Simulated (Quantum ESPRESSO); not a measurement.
# Thickness dependence of 1T-TiS2, part 2 of 7

Wanted: polarisability and band edges of 1T-TiS2, layer by layer.

Quantum ESPRESSO 7.5; plane-wave DFT, PBE, GBRV ultrasoft pseudopotentials.

So far. Step 2 (Relaxing cell and ions, 1 layer):  The last row is no step: it is a fresh SCF in the final cell with a new plane-wave basis, +0 meV from the row before.

### Step 3. SCF with pw.x, 1 layer: no field

The zero-field run is the reference. tefield and dipfield are on already, so that all runs share k-points and boundary.

Level of this step: plane-wave DFT, PBE, GBRV ultrasoft pseudopotentials (Quantum ESPRESSO 7.5).

n1.f0.in reads:

```
&control
  prefix = 'n1.f0'
  outdir = './out'
  pseudo_dir = './pseudo'
  calculation = 'scf'
  tprnfor = .true.
  tefield = .true.
  dipfield = .true.
/
&system
  ibrav = 0
  nat = 3
  ntyp = 2
  ecutwfc = 40
  ecutrho = 200
  occupations = 'smearing'
  smearing = 'fd'
  degauss = 0.004
  edir = 3
  emaxpos = 0.97
  eopreg = 0.04
  eamp = 0.0
  nbnd = 16
/
&electrons
  conv_thr = 1e-09
  mixing_beta = 0.4
  electron_maxstep = 120
  mixing_mode = 'plain'
/
ATOMIC_SPECIES
  S   32.0600  s_pbe_v1.4.uspp.F.UPF
  Ti  47.8670  ti_pbe_v1.4.uspp.F.UPF
CELL_PARAMETERS angstrom
  3.36968835000000 0.00000000000000 0.00000000000000
  -1.68484417500000 2.91823571400000 0.00000000000000
  0.00000000000000 0.00000000000000 20.11388289200000
ATOMIC_POSITIONS crystal
  S   0.666666666700 0.333333333300 0.428844891400
  Ti  0.000000000000 0.000000000000 0.500000000000
  S   0.333333333300 0.666666666700 0.571155108600
K_POINTS automatic
  12 12 1 0 0 0
```

Command:

```sh
> OMP_NUM_THREADS=1 mpirun -n 4 pw.x -nk 4 -in n1.f0.in > n1.f0.out
```

The log of the run:

```text
[banner, memory and clock lines left out]
Program PWSCF v.7.5 starts
[citation notice left out]

[...]
bravais-lattice index     =            0
     lattice parameter (alat)  =       6.3678  a.u.
     unit-cell volume          =    1334.7583 (a.u.)^3
     number of atoms/cell      =            3
     number of atomic types    =            2
     number of electrons       =        24.00
     number of Kohn-Sham states=           16
     kinetic-energy cutoff     =      40.0000  Ry
     charge density cutoff     =     200.0000  Ry
     scf convergence threshold =      1.0E-09
     mixing beta               =       0.4000
     number of iterations used =            8  plain     mixing
     Exchange-correlation=  SLA  PW   PBX  PBC
                           (   1   4   3   4   0   0   0)

[...]
PseudoPot. # 1 for S  read from file:
     ./pseudo/s_pbe_v1.4.uspp.F.UPF
     Pseudo is Ultrasoft + core correction, Zval =  6.0
     Generated by new atomic code, or converted to UPF format
     Using radial grid of  907 points,  6 beta functions with:
                l(1) =   0
                l(2) =   0
                l(3) =   1
                l(4) =   1
                l(5) =   2
                l(6) =   2
     Q(r) pseudized with  8 coefficients,  rinner =    1.300   1.300   1.300
                                                       1.300   1.300

     PseudoPot. # 2 for Ti read from file:
     ./pseudo/ti_pbe_v1.4.uspp.F.UPF
     Pseudo is Ultrasoft + core correction, Zval = 12.0
     Generated by new atomic code, or converted to UPF format
     Using radial grid of  851 points,  6 beta functions with:
                l(1) =   0
                l(2) =   0
                l(3) =   1
                l(4) =   1
                l(5) =   2
                l(6) =   2
     Q(r) pseudized with  6 coefficients,  rinner =    1.000   1.000   1.000
                                                       1.000   1.000

     atomic species   valence    mass     pseudopotential
     S                 6.00    32.06000     S ( 1.00)
     Ti               12.00    47.86700     Ti( 1.00)

     No symmetry found

[...]
number of k points=    74  Fermi-Dirac smearing, width (Ry)=  0.0040
[...]
Dense  grid:    63717 G-vectors     FFT dimensions: (  30,  30, 180)

     Smooth grid:    45639 G-vectors     FFT dimensions: (  25,  25, 160)

     Check: negative core charge=   -0.000001

     Initial potential from superposition of free atoms

     starting charge      22.9999, renormalised to      24.0000

     negative rho (up, down):  4.401E-03 0.000E+00

     Adding external electric field

     Computed dipole along edir(3) :
        Dipole                0.0000 Ry au,          0.0000 Debye
        Dipole field          0.0000 Ry au,

        Potential amp.       -0.0000 Ry
        Total length         36.4893 bohr

     Starting wfcs are   18 randomized atomic wfcs

     per-process dynamical memory:    65.7 Mb

     Self-consistent Calculation

     iteration #  1     ecut=    40.00 Ry     beta= 0.40
     Davidson diagonalization with overlap
     ethr =  1.00E-02,  avg # of iterations =  2.3

     Threshold (ethr) on eigenvalues was too large:
     Diagonalizing with lowered threshold

     Davidson diagonalization with overlap
     ethr =  6.97E-04,  avg # of iterations =  2.0

     negative rho (up, down):  4.380E-03 0.000E+00

     Adding external electric field

     Computed dipole along edir(3) :
        Dipole                0.0001 Ry au,          0.0002 Debye
        Dipole field          0.0000 Ry au,

        Potential amp.       -0.0001 Ry
        Total length         36.4893 bohr

     total energy              =    -167.69685584 Ry
     estimated scf accuracy    <       0.22169639 Ry

     iteration #  2     ecut=    40.00 Ry     beta= 0.40
[...]
negative rho (up, down):  4.380E-03 0.000E+00

[...]
Dipole               -0.0002 Ry au,         -0.0004 Debye
[...]
total energy              =    -167.72612225 Ry
     estimated scf accuracy    <       0.01888076 Ry

     iteration #  3     ecut=    40.00 Ry     beta= 0.40
[...]
negative rho (up, down):  4.414E-03 0.000E+00

[...]
Dipole                0.0001 Ry au,          0.0003 Debye
[...]
total energy              =    -167.72722529 Ry
     estimated scf accuracy    <       0.04999336 Ry

     iteration #  4     ecut=    40.00 Ry     beta= 0.40
[...]
negative rho (up, down):  4.327E-03 0.000E+00

[...]
Dipole               -0.0008 Ry au,         -0.0020 Debye
[...]
total energy              =    -167.73248015 Ry
     estimated scf accuracy    <       0.00227110 Ry

     iteration #  5     ecut=    40.00 Ry     beta= 0.40
[...]
negative rho (up, down):  4.344E-03 0.000E+00

[...]
Dipole                0.0029 Ry au,          0.0073 Debye
[...]
total energy              =    -167.73270321 Ry
     estimated scf accuracy    <       0.00088913 Ry

     iteration #  6     ecut=    40.00 Ry     beta= 0.40
[...]
negative rho (up, down):  4.356E-03 0.000E+00

[...]
Dipole               -0.0027 Ry au,         -0.0067 Debye
[...]
total energy              =    -167.73287229 Ry
     estimated scf accuracy    <       0.00005606 Ry

[...]
iteration # 11     ecut=    40.00 Ry     beta= 0.40
[...]
negative rho (up, down):  4.364E-03 0.000E+00

[...]
Dipole               -0.0000 Ry au,         -0.0000 Debye
[...]
total energy              =    -167.73288527 Ry
     estimated scf accuracy    <       0.00000008 Ry

     iteration # 12     ecut=    40.00 Ry     beta= 0.40
[...]
negative rho (up, down):  4.365E-03 0.000E+00

[...]
Dipole                0.0000 Ry au,          0.0000 Debye
[...]
total energy              =    -167.73288530 Ry
     estimated scf accuracy    <       0.00000006 Ry

     iteration # 13     ecut=    40.00 Ry     beta= 0.40
[...]
negative rho (up, down):  4.365E-03 0.000E+00

[...]
Dipole                0.0000 Ry au,          0.0000 Debye
[...]
total energy              =    -167.73288531 Ry
     estimated scf accuracy    <          1.1E-09 Ry

     iteration # 14     ecut=    40.00 Ry     beta= 0.40
[...]
negative rho (up, down):  4.366E-03 0.000E+00

[...]
Dipole                0.0000 Ry au,          0.0000 Debye
[...]
End of self-consistent calculation

          k = 0.0000 0.0000 0.0000 (  5681 PWs)   bands (ev):

   -59.4299 -35.6667 -35.6101 -35.6101 -15.4582 -14.2385  -6.5087  -4.5313
    -4.5313  -3.3258  -1.7201  -1.7201  -1.3230  -1.3230  -0.7509   1.8803

          k = 0.0000 0.0962 0.0000 (  5737 PWs)   bands (ev):

   -59.4290 -35.6648 -35.6200 -35.6123 -15.3739 -14.2095  -6.4122  -4.8145
    -4.5026  -3.0993  -2.4523  -2.1405  -1.1554  -0.9191  -0.5697   1.5788

[...]
the Fermi energy is    -1.8396 ev

!    total energy              =    -167.73288531 Ry
     estimated scf accuracy    <          4.9E-10 Ry
     smearing contrib. (-TS)   =      -0.00032124 Ry
     internal energy E=F+TS    =    -167.73256407 Ry

     The total energy is F=E-TS. E is the sum of the following terms:
     one-electron contribution =    -894.80809298 Ry
     hartree contribution      =     446.95815067 Ry
     xc contribution           =     -34.92088619 Ry
     ewald contribution        =     315.03826443 Ry
     electric field correction =       0.00000000 Ry

     convergence has been achieved in  14 iterations

     negative rho (up, down):  4.366E-03 0.000E+00

     Forces acting on atoms (cartesian axes, Ry/au):

     atom    1 type  1   force =    -0.00000001   -0.00000001   -0.00352988
     atom    2 type  2   force =    -0.00000003   -0.00000001    0.00000074
     atom    3 type  1   force =     0.00000005    0.00000002    0.00352915

     Total force =     0.004991     Total SCF correction =     0.000018

[...]
```

Elapsed: 33 s, on 4 MPI ranks of Arm Neoverse V2, shared host; peak memory 0.42 GiB; 2.2 min of CPU time.

This step gave:

```
free energy                          : -2282.1222 eV
energy at zero smearing              : -2282.1200 eV
Fermi energy                         : -1.840 eV
dipole along the normal              : 0 e·Å
valence top, on the run's zero       : -1.720 eV
conduction bottom, on the run's zero : -1.789 eV
```

By band count these two levels touch or overlap: there is no gap, and they are no band edges.

The run needed 14 iterations to bring the estimated error under 1e-09 Ry; the largest force on any atom, held or free, is 0.09 eV/Å.

### Step 4. Electrostatic potential, 1 layer

The vacuum level is read from the electrostatic potential (plot_num = 11), averaged over planes.

n1.f0.pot.in reads:

```
&inputpp
  prefix = 'n1.f0'
  outdir = './out'
  filplot = 'n1.f0.pot.dat'
  plot_num = 11
/
```

Command:

```sh
> OMP_NUM_THREADS=1 mpirun -n 4 pp.x -in n1.f0.pot.in > n1.f0.pot.out
```

The log of the run:

```text
[banner, memory and clock lines left out]
Program POST-PROC v.7.5 starts

          URL

     ./out/n1.f0.save/

     IMPORTANT: XC functional enforced from input :
     Exchange-correlation= PBE
                           (   1   4   3   4   0   0   0)
     Any further DFT definition will be discarded
     Please, verify this is what you really want

     Check: negative core charge=   -0.000001

     negative rho (up, down):  4.366E-03 0.000E+00

     Adding external electric field

     Computed dipole along edir(3) :
        Dipole                0.0000 Ry au,          0.0000 Debye
        Dipole field          0.0000 Ry au,

        Potential amp.       -0.0000 Ry
        Total length         36.4893 bohr

     Calling punch_plot, plot_num =  11

     Adding external electric field

     Computed dipole along edir(3) :
        Dipole                0.0000 Ry au,          0.0000 Debye
        Dipole field          0.0000 Ry au,

        Potential amp.       -0.0000 Ry
        Total length         36.4893 bohr

     Writing data to file  n1.f0.pot.dat
     Message from routine chdens:
     namelist plot not found or invalid, exiting
```

Wall time 0.87 s (4 MPI ranks); peak memory 0.09 GiB; 3.2 s of CPU time.

Read from the output:

- work function of the upper face: 5.773 eV
- slope of the potential above: 1.29e-5 eV/Å
- upper vacuum line continued to the top atoms, over the Fermi level: 5.773 eV
- work function of the lower face: 5.773 eV
- slope of the potential below: -8.65e-6 eV/Å
- lower vacuum line continued to the bottom atoms, over the Fermi level: 5.773 eV

Electrostatic potential energy of an electron, with the sawtooth; zero at the Fermi level. Potential energy, planar mean against z:

| z (Å) | potential energy, planar mean (eV) |
| --- | --- |
| 0.0 | 5.77 |
| 0.5 | 5.77 |
| 1.0 | 5.77 |
| 1.5 | 5.77 |
| 2.0 | 5.77 |
| 2.5 | 5.77 |
| 3.0 | 5.77 |
| 3.5 | 5.77 |
| 4.0 | 5.77 |
| 4.5 | 5.77 |
| 5.0 | 5.77 |
| 5.5 | 5.77 |
| 6.0 | 5.76 |
| 6.5 | 5.72 |
| 7.0 | 5.51 |
| 7.5 | 4.48 |
| 8.0 | -0.498 |
| 8.5 | -10.6 |
| 9.0 | -8.63 |
| 9.5 | -7.37 |
| 10.0 | -14.6 |
| 10.5 | -9.22 |
| 11.0 | -7.09 |
| 11.5 | -11.5 |
| 12.0 | -2.91 |
| 12.5 | 3.91 |
| 13.0 | 5.39 |
| 13.5 | 5.69 |
| 14.0 | 5.76 |
| 14.5 | 5.77 |
| 15.0 | 5.77 |
| 15.5 | 5.77 |
| 16.0 | 5.77 |
| 16.5 | 5.77 |
| 17.0 | 5.77 |
| 17.5 | 5.77 |
| 18.0 | 5.77 |
| 18.5 | 5.77 |
| 19.0 | 5.77 |
| 19.5 | 5.77 |
| 20.0 | 5.77 |

### Step 5. SCF with pw.x, 1 layer: field 0.1 V/Å

eamp is the field in Hartree atomic units (1 a.u. = 51.42 V/Å). With dipfield on, it is the field in the vacuum beside an isolated sheet. The run starts from the density of the one before.

n1.f1.in is the input of step 3 with these lines changed:

```diff
@@ -1,3 +1,3 @@
 &control
-  prefix = 'n1.f0'
+  prefix = 'n1.f1'
   outdir = './out'
@@ -21,3 +21,3 @@
   eopreg = 0.04
-  eamp = 0.0
+  eamp = 0.00194469
   nbnd = 16
@@ -29,2 +29,3 @@
   mixing_mode = 'plain'
+  startingpot = 'file'
 /
```

Command:

```sh
> cp -r out/n1.f0.save out/n1.f1.save
> OMP_NUM_THREADS=1 mpirun -n 4 pw.x -nk 4 -in n1.f1.in > n1.f1.out
```

The log of the run:

```text
[banner, memory and clock lines left out]
Program PWSCF v.7.5 starts
[...]
number of electrons       =        24.00
     number of Kohn-Sham states=           16
     kinetic-energy cutoff     =      40.0000  Ry
     charge density cutoff     =     200.0000  Ry
[...]
number of k points=    74  Fermi-Dirac smearing, width (Ry)=  0.0040
[...]
Dense  grid:    63717 G-vectors     FFT dimensions: (  30,  30, 180)
[...]
The initial density is read from file :
[...]
negative rho (up, down):  4.366E-03 0.000E+00
[...]
Starting wfcs are   18 randomized atomic wfcs
[...]
negative rho (up, down):  4.364E-03 0.000E+00
[...]
estimated scf accuracy    <       0.00899781 Ry
[...]
negative rho (up, down):  4.361E-03 0.000E+00
[...]
estimated scf accuracy    <       0.10310989 Ry
[...]
negative rho (up, down):  4.362E-03 0.000E+00
[...]
estimated scf accuracy    <       0.00026495 Ry
[...]
negative rho (up, down):  4.363E-03 0.000E+00
[...]
estimated scf accuracy    <       0.00000334 Ry
[...]
negative rho (up, down):  4.364E-03 0.000E+00
[...]
estimated scf accuracy    <       0.00000084 Ry
[...]
negative rho (up, down):  4.364E-03 0.000E+00
[...]
estimated scf accuracy    <       0.00000012 Ry
[...]
negative rho (up, down):  4.365E-03 0.000E+00
[...]
estimated scf accuracy    <       0.00000004 Ry
[...]
negative rho (up, down):  4.365E-03 0.000E+00
[...]
estimated scf accuracy    <          4.3E-09 Ry
[...]
negative rho (up, down):  4.365E-03 0.000E+00
[...]
Computed dipole along edir(3) :
        Dipole                0.0498 Ry au,          0.1266 Debye
        Dipole field          0.0005 Ry au,
        E field amplitude [Ha a.u.]:  1.9447E-03
        Potential amp.        0.1077 Ry
        Total length         36.4893 bohr
[...]
the Fermi energy is    -1.8247 ev
!    total energy              =    -167.73298209 Ry
     estimated scf accuracy    <          1.8E-10 Ry
     smearing contrib. (-TS)   =      -0.00032124 Ry
     internal energy E=F+TS    =    -167.73266085 Ry
[...]
one-electron contribution =    -894.80745326 Ry
     hartree contribution      =     446.95757069 Ry
     xc contribution           =     -34.92087235 Ry
     ewald contribution        =     315.03826443 Ry
     electric field correction =      -0.00017036 Ry
     convergence has been achieved in   9 iterations
     negative rho (up, down):  4.365E-03 0.000E+00
[...]
Total force =     0.005191     Total SCF correction =     0.000065
[...]
```

The job ended after 25 s (4 MPI ranks; peak memory 0.56 GiB; 99 s of CPU time).

Read from the output:

* free energy: -2282.1235 eV
* energy at zero smearing: -2282.1213 eV
* Fermi energy: -1.825 eV
* dipole along the normal: 0.02636 e·Å
* valence top, on the run's zero: -1.705 eV
* conduction bottom, on the run's zero: -1.774 eV

By band count these two levels touch or overlap: there is no gap, and they are no band edges.

(Continued in part 3 of 7.)

[Logs are printed without paths, hosts, clocks, repeated set-up lines and the standing remarks that a program may print on its own settings, such as how far it seeks lower states.]

[Hosts, paths, dates, database ids (printed as entryN), source tags and the programs' standing remarks are cut or masked in the printed files.]

[Maps of the electrostatic potential energy from the unnamed code leave out the sawtooth potential of an applied field or a dipole correction, so their vacuum need not be flat; planar profiles and work functions include it.]
